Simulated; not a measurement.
# Rh(100) + 3 layers Ir(100) / 4.0 Å vacuum / Rh(100) under bias, part 2 of 2

Aim: the current through Rh(100) + 3 layers Ir(100) / 4.0 Å vacuum / Rh(100) against voltage, with the density solved under bias.

unnamed code; plane-wave DFT, PBE, PAW files; density and current solved under bias between two reservoirs (Landauer), atoms on ideal sites; PAW set soft_1 (the session's first sound run).

So far. Step 2 (The bias sweep): The biased cycles converged, and the potential of a lead differs from one period to the next by at most 58 meV, more than the few hundredths of an eV wanted.

## 4. The same junction, with changed settings: output.current_voltage.temperature = 400.0

A repeat with a changed input, to see how far the result depends on it.

This step: plane-wave DFT, PBE, PAW files; density and current solved under bias between two reservoirs (Landauer), atoms on ideal sites; changed: output.current_voltage.temperature = 400.0; PAW set soft_1.

The input, input.yaml:

```yaml
crystal:
  lattice:
    - [2.6891977995, 0.0, 0.0]
    - [0.0, 2.6891977995, 0.0]
    - [0.0, 0.0, 69.4792784259]
  atoms:
    - { symbol: Rh, position: [0.0, 0.0, 0.1007494631] }
    - { symbol: Rh, position: [0.5, 0.5, 0.1281180548] }
    - { symbol: Rh, position: [0.0, 0.0, 0.1554866464] }
    - { symbol: Rh, position: [0.5, 0.5, 0.1828552381] }
    - { symbol: Rh, position: [0.0, 0.0, 0.2102238298] }
    - { symbol: Rh, position: [0.5, 0.5, 0.2375924214] }
    - { symbol: Rh, position: [0.0, 0.0, 0.2649610131] }
    - { symbol: Rh, position: [0.5, 0.5, 0.2923296047] }
    - { symbol: Rh, position: [0.0, 0.0, 0.3196981964] }
    - { symbol: Rh, position: [0.5, 0.5, 0.3470667881] }
    - { symbol: Rh, position: [0.0, 0.0, 0.3744353797] }
    - { symbol: Rh, position: [0.5, 0.5, 0.4018039714] }
    - { symbol: Rh, position: [0.0, 0.0, 0.429172563] }
    - { symbol: Ir, position: [0.5, 0.5, 0.4569367501] }
    - { symbol: Ir, position: [0.0, 0.0, 0.4850965327] }
    - { symbol: Ir, position: [0.5, 0.5, 0.5132563152] }
    - { symbol: Rh, position: [0.5, 0.5, 0.570827437] }
    - { symbol: Rh, position: [0.0, 0.0, 0.5981960286] }
    - { symbol: Rh, position: [0.5, 0.5, 0.6255646203] }
    - { symbol: Rh, position: [0.0, 0.0, 0.6529332119] }
    - { symbol: Rh, position: [0.5, 0.5, 0.6803018036] }
    - { symbol: Rh, position: [0.0, 0.0, 0.7076703953] }
    - { symbol: Rh, position: [0.5, 0.5, 0.7350389869] }
    - { symbol: Rh, position: [0.0, 0.0, 0.7624075786] }
    - { symbol: Rh, position: [0.5, 0.5, 0.7897761702] }
    - { symbol: Rh, position: [0.0, 0.0, 0.8171447619] }
    - { symbol: Rh, position: [0.5, 0.5, 0.8445133536] }
    - { symbol: Rh, position: [0.0, 0.0, 0.8718819452] }
    - { symbol: Rh, position: [0.5, 0.5, 0.8992505369] }
kpoints:
  mp_grid: { grid: [7, 7, 1] }
hamiltonian:
  xc: pbe
  pseudopotentials: { kind: paw, paw: { folder: soft_1 } }
scf:
  occupations: { method: fermi_dirac, width: 0.1 }
  max_iter: 80
output:
  current_voltage:
    leads: [[5, 7], [21, 23]]
    bias: [0.5, -0.5, 1.0, -1.0]
    kmesh: [16, 16]
    de: 0.036
    electrode_ends: [15, 16]
    temperature: 400.0
  write_potential: true
  write_density: true
  volumetric_format: npy
```

Command:

```sh
$ dft run input.yaml --threads 4 --pin off --max-ram 15360MiB --backend cpu --events-out ev --progress --plain --runs-dir out
```

Numbers of over 12 decimals in the logs are rounded to 6 here.

The program printed:

```text
[...]
Crystal: 29 atoms, lattice volume = 502.459 Å³
Basis set: ecut = 420 eV, 9965 PW (Γ)
Bands: 296, of which v1, the nominal top of the filled ones, is band 247 counted from 1 (246 counted from 0)
Symmetry: 8 space group operations
[...]
k-points: 10 of 49
[...]
SCF iter   1: F=—  HF=-202296.890233 eV  |F-HF|=—  |Δ(HF+E_count)|=         —  Δρ=1.01e-1  dr2=3.81e2  ethr=3.10e-3  ⟨swp⟩=6.0  Hψ=10244  notcnv=0  defer=63
[...]
SCF iter  11: F=-202283.584025 eV  HF=-202283.584025 eV  |F-HF|=1.85e-8  |Δ(HF+E_count)|=   3.14e-8  Δρ=2.03e-6  dr2=5.48e-8  ethr=2.03e-11  ⟨swp⟩=11.3  Hψ=11959  notcnv=0
SCF 1 converged in 11 iterations: F = -202283.584025 eV  dr2 = 5.48e-8
[...]
bias +0 V, iteration  1: dr2 4.62e-2 eV, mean Fermi level 17.0682 eV
bias +0 V, iteration  2: dr2 5.37e-3 eV, mean Fermi level 17.0705 eV
bias +0 V, iteration  3: dr2 2.38e-4 eV, mean Fermi level 17.0686 eV
bias +0 V, iteration  4: dr2 1.11e-5 eV, mean Fermi level 17.0703 eV
bias +0 V, iteration  5: dr2 2.82e-6 eV, mean Fermi level 17.0712 eV
bias +0 V, iteration  6: dr2 3.62e-7 eV, mean Fermi level 17.0714 eV
bias +0 V, iteration  7: dr2 9.19e-8 eV, mean Fermi level 17.0715 eV
bias +0.5 V, iteration  1: dr2 1.53e3 eV, mean Fermi level 17.0457 eV
bias +0.5 V, iteration  2: dr2 7.90e1 eV, mean Fermi level 17.0713 eV
bias +0.5 V, iteration  3: dr2 1.44e1 eV, mean Fermi level 17.0585 eV
bias +0.5 V, iteration  4: dr2 8.12e-1 eV, mean Fermi level 17.0621 eV
bias +0.5 V, iteration  5: dr2 2.47e-2 eV, mean Fermi level 17.0624 eV
bias +0.5 V, iteration  6: dr2 5.62e-4 eV, mean Fermi level 17.0629 eV
bias +0.5 V, iteration  7: dr2 7.92e-4 eV, mean Fermi level 17.0621 eV
bias +0.5 V, iteration  8: dr2 1.56e-5 eV, mean Fermi level 17.0625 eV
bias +0.5 V, iteration  9: dr2 7.63e-6 eV, mean Fermi level 17.0625 eV
bias +0.5 V, iteration 10: dr2 3.95e-7 eV, mean Fermi level 17.0624 eV
bias +0.5 V, iteration 11: dr2 3.82e-8 eV, mean Fermi level 17.0624 eV
bias -0.5 V, iteration  1: dr2 5.39e0 eV, mean Fermi level 17.0931 eV
bias -0.5 V, iteration  2: dr2 8.06e-1 eV, mean Fermi level 17.0935 eV
bias -0.5 V, iteration  3: dr2 9.65e-3 eV, mean Fermi level 17.0930 eV
bias -0.5 V, iteration  4: dr2 4.30e-4 eV, mean Fermi level 17.0932 eV
bias -0.5 V, iteration  5: dr2 2.74e-4 eV, mean Fermi level 17.0925 eV
bias -0.5 V, iteration  6: dr2 4.60e-5 eV, mean Fermi level 17.0926 eV
bias -0.5 V, iteration  7: dr2 2.68e-6 eV, mean Fermi level 17.0927 eV
bias -0.5 V, iteration  8: dr2 2.84e-6 eV, mean Fermi level 17.0926 eV
bias -0.5 V, iteration  9: dr2 7.14e-8 eV, mean Fermi level 17.0926 eV
bias +1 V, iteration  1: dr2 2.53e1 eV, mean Fermi level 17.0505 eV
bias +1 V, iteration  2: dr2 2.50e0 eV, mean Fermi level 17.0582 eV
bias +1 V, iteration  3: dr2 2.02e-1 eV, mean Fermi level 17.0577 eV
bias +1 V, iteration  4: dr2 1.64e-2 eV, mean Fermi level 17.0582 eV
bias +1 V, iteration  5: dr2 2.57e-3 eV, mean Fermi level 17.0561 eV
bias +1 V, iteration  6: dr2 3.08e-4 eV, mean Fermi level 17.0561 eV
bias +1 V, iteration  7: dr2 1.01e-4 eV, mean Fermi level 17.0562 eV
bias +1 V, iteration  8: dr2 1.47e-5 eV, mean Fermi level 17.0562 eV
bias +1 V, iteration  9: dr2 1.21e-6 eV, mean Fermi level 17.0562 eV
bias +1 V, iteration 10: dr2 1.30e-7 eV, mean Fermi level 17.0562 eV
bias +1 V, iteration 11: dr2 3.67e-8 eV, mean Fermi level 17.0562 eV
bias -1 V, iteration  1: dr2 2.89e1 eV, mean Fermi level 17.1154 eV
bias -1 V, iteration  2: dr2 4.02e0 eV, mean Fermi level 17.1191 eV
bias -1 V, iteration  3: dr2 3.44e-1 eV, mean Fermi level 17.1191 eV
bias -1 V, iteration  4: dr2 2.02e-2 eV, mean Fermi level 17.1202 eV
bias -1 V, iteration  5: dr2 3.50e-3 eV, mean Fermi level 17.1183 eV
bias -1 V, iteration  6: dr2 1.69e-3 eV, mean Fermi level 17.1171 eV
bias -1 V, iteration  7: dr2 5.74e-4 eV, mean Fermi level 17.1178 eV
bias -1 V, iteration  8: dr2 8.31e-5 eV, mean Fermi level 17.1178 eV
bias -1 V, iteration  9: dr2 9.24e-6 eV, mean Fermi level 17.1179 eV
bias -1 V, iteration 10: dr2 1.13e-6 eV, mean Fermi level 17.1179 eV
bias -1 V, iteration 11: dr2 2.71e-7 eV, mean Fermi level 17.1179 eV
bias -1 V, iteration 12: dr2 3.40e-8 eV, mean Fermi level 17.1179 eV
transmission: 243 of 2430 steps passed
transmission: 486 of 2430 steps passed
[...]
transmission: 2430 of 2430 steps passed
[...]
SCF converged after 11 iterations
Free energy (F): -202283.584025 eV
[...]
Internal energy: -202282.409282 eV  (E = F + TS)
E sigma→0 (E₀):  -202282.996653 eV
Entropy (-TS):   -1.174743 eV (-40.508 meV/atom)
Fermi energy:    17.067067 eV
[...]
--- Band table (eV; the first three rows and the last of 10) ---
  k-point 0: bands = [... 243 lower, 16.7444, 16.7444, 16.7587, 16.7587, 16.8237, 16.8428, 16.9205, 17.0090, ... 45 higher]
  k-point 1: bands = [... 243 lower, 16.3712, 16.4119, 16.4296, 16.4840, 16.5103, 16.5462, 16.6724, 16.6812, ... 45 higher]
  k-point 2: bands = [... 243 lower, 16.5675, 16.5929, 16.6189, 16.6351, 16.6402, 16.6964, 16.7189, 16.7453, ... 45 higher]
  k-point 9: bands = [... 243 lower, 17.7342, 17.7359, 17.7364, 17.7398, 17.7406, 17.7426, 17.7589, 17.7614, ... 45 higher]
--- Current–voltage curve ---
[...]
electrodes : end at 35.66 and 39.66 Å
  density    : 307 bands, filled at a thermal energy of 1.000e-1 eV; current at 400 K
[...]
-0.5    -1.6025e-5          -1.5736e-5           -1.6061e-5       2.0590e-7     -0.413          -6.10e-3           38.2   9
[...]
-1    -2.5185e-5          -2.5194e-5           -2.5158e-5       1.0842e-7     -0.840          -1.18e-2           58.1   12
  At 0 V the conductance is 3.9027e-5 S, 5.3966e14 S/m².
```

Wall time 37 min (4 threads of Intel Xeon Platinum 8259CL at 2.50GHz (Skylake/Cascade Lake), shared host); peak memory 3.8 GiB; 1.9 h of CPU time.

Numbers from this step:

| Quantity | Value |
| --- | --- |
| conductance at 0 V per cell | 0.5037 G₀ |
| current at -0.5 V | -1.60e-5 A |
| I/V at the lowest positive bias, per cell | 0.4054 G₀ |

Cell area 7.232 Å². The current through one cell, I by bias:

| bias (V) | current through one cell, I (μA) |
| --- | --- |
| -1.000 | -25.2 |
| -0.500 | -16.0 |
| 0.000 | 0 |
| 0.500 | 15.7 |
| 1.000 | 25.8 |

Curves for up to five of the biases; the window between the two Fermi levels is ±V/2. Transmission per spin, zone mean against energy, zero at the mean Fermi level; read off at these points:

| energy (eV) | 0 V | 0.5 V | -0.5 V | 1 V | -1 V |
| --- | --- | --- | --- | --- | --- |
| -0.864 | - | - | - | 0.319 | 0.236 |
| -0.792 | - | - | - | 0.350 | 0.275 |
| -0.684 | - | - | - | 0.344 | 0.254 |
| -0.612 | - | 0.359 | 0.310 | 0.331 | 0.297 |
| -0.504 | - | 0.346 | 0.319 | 0.371 | 0.298 |
| -0.432 | - | 0.370 | 0.294 | 0.352 | 0.331 |
| -0.360 | 0.474 | 0.389 | 0.300 | 0.366 | 0.379 |
| -0.252 | 0.494 | 0.421 | 0.440 | 0.371 | 0.340 |
| -0.216 | 0.507 | 0.403 | 0.387 | 0.396 | 0.349 |
| -0.180 | 0.498 | 0.399 | 0.402 | 0.412 | 0.344 |
| -0.144 | 0.509 | 0.426 | 0.413 | 0.355 | 0.315 |
| -0.072 | 0.478 | 0.426 | 0.406 | 0.367 | 0.323 |
| -0.036 | 0.521 | 0.402 | 0.404 | 0.367 | 0.339 |
| 0.000 | 0.503 | 0.422 | 0.435 | 0.339 | 0.344 |
| 0.072 | 0.515 | 0.413 | 0.441 | 0.322 | 0.358 |
| 0.180 | 0.471 | 0.381 | 0.410 | 0.274 | 0.295 |
| 0.252 | 0.494 | 0.377 | 0.387 | 0.300 | 0.321 |
| 0.360 | 0.424 | 0.364 | 0.391 | 0.263 | 0.308 |
| 0.432 | - | 0.332 | 0.339 | 0.285 | 0.275 |
| 0.504 | - | 0.324 | 0.324 | 0.308 | 0.292 |
| 0.612 | - | 0.289 | 0.276 | 0.310 | 0.285 |
| 0.684 | - | - | - | 0.326 | 0.277 |
| 0.792 | - | - | - | 0.299 | 0.274 |
| 0.864 | - | - | - | 0.295 | 0.260 |

Table of open channels of the leads at 0 V, zone mean by energy, zero at the Fermi level:

| energy (eV) | channels left | channels right |
| --- | --- | --- |
| -0.360 | 1.97 | 1.94 |
| -0.324 | 1.91 | 1.94 |
| -0.288 | 1.91 | 1.89 |
| -0.252 | 1.94 | 1.89 |
| -0.216 | 1.89 | 1.98 |
| -0.180 | 2.08 | 2.05 |
| -0.144 | 2.11 | 2.11 |
| -0.108 | 2.22 | 2.23 |
| -0.072 | 2.23 | 2.30 |
| -0.036 | 2.28 | 2.30 |
| 0.000 | 2.33 | 2.33 |
| 0.036 | 2.27 | 2.27 |
| 0.072 | 2.25 | 2.23 |
| 0.108 | 2.28 | 2.28 |
| 0.144 | 2.28 | 2.28 |
| 0.180 | 2.17 | 2.20 |
| 0.216 | 2.33 | 2.36 |
| 0.252 | 2.42 | 2.42 |
| 0.288 | 2.42 | 2.42 |
| 0.324 | 2.41 | 2.44 |
| 0.360 | 2.34 | 2.27 |

Hartree potential energy less that at 0 V, planar mean against z:

| z (Å) | 0.5 V (eV) | -0.5 V (eV) | 1 V (eV) | -1 V (eV) |
| --- | --- | --- | --- | --- |
| 5 | 0.218 | -0.202 | 0.439 | -0.401 |
| 10 | 0.239 | -0.227 | 0.482 | -0.450 |
| 15 | 0.226 | -0.213 | 0.459 | -0.429 |
| 20 | 0.210 | -0.201 | 0.427 | -0.408 |
| 25 | 0.190 | -0.184 | 0.392 | -0.375 |
| 30 | 0.170 | -0.186 | 0.347 | -0.372 |
| 35 | 0.119 | -0.171 | 0.215 | -0.356 |
| 40 | -0.219 | 0.197 | -0.447 | 0.385 |
| 45 | -0.221 | 0.211 | -0.448 | 0.422 |
| 50 | -0.221 | 0.228 | -0.449 | 0.468 |
| 55 | -0.247 | 0.259 | -0.496 | 0.525 |
| 60 | -0.257 | 0.269 | -0.513 | 0.543 |
| 65 | -0.213 | 0.227 | -0.423 | 0.460 |

With the changed settings the conductance at 0 V moves by -0.12 % from the earlier run's 5.4e14 S/m².

## 5. Summary of results

- conductance at 0 V: 5.4e14 S/m²
- current density at -1 V: -3.49e14 A/m²
- current density at -0.5 V: -2.22e14 A/m²
- current density at 0.5 V: 2.17e14 A/m²
- current density at 1 V: 3.56e14 A/m²
- voltage drop at 1 V: 0.862 V

What this shows: The junction passes 3.6e14 A/m² at 1 V and has a conductance of 5.4e14 S/m² at 0 V. With 0.50 G0 per surface cell the junction passes 22 % of the leads' 2.3 channels, far from deep tunnelling. 86.2 % of the bias falls between the cuts in the two leads at 1 V, the rest at the reservoirs. From 0.5 to 1 V in size, I/V changes by a factor of 0.82 on the positive branch (sublinear) and 0.78 on the negative one (sublinear). At ±1 V the two directions differ by 2.3 % (2.8 % on the half mesh), too little to show a rectification. The leads' potential fails to repeat by up to 58 meV, more than the few hundredths of an eV wanted. On every other k-point the current differs by up to 4.9 % (at 1 V), a sign, though no proof, that the mesh serves. Spin-orbit coupling is left out, which matters for Ir. Ir(100) is compressed by 0.95 % in plane to fit Rh(100), at its own atomic volume.

[Logs are printed without paths, hosts, clocks, repeated set-up lines and the standing remarks that a program may print on its own settings, such as how far it seeks lower states.]

[Hosts, paths, dates, database ids (printed as entryN), source tags and the programs' standing remarks are cut or masked in the printed files.]
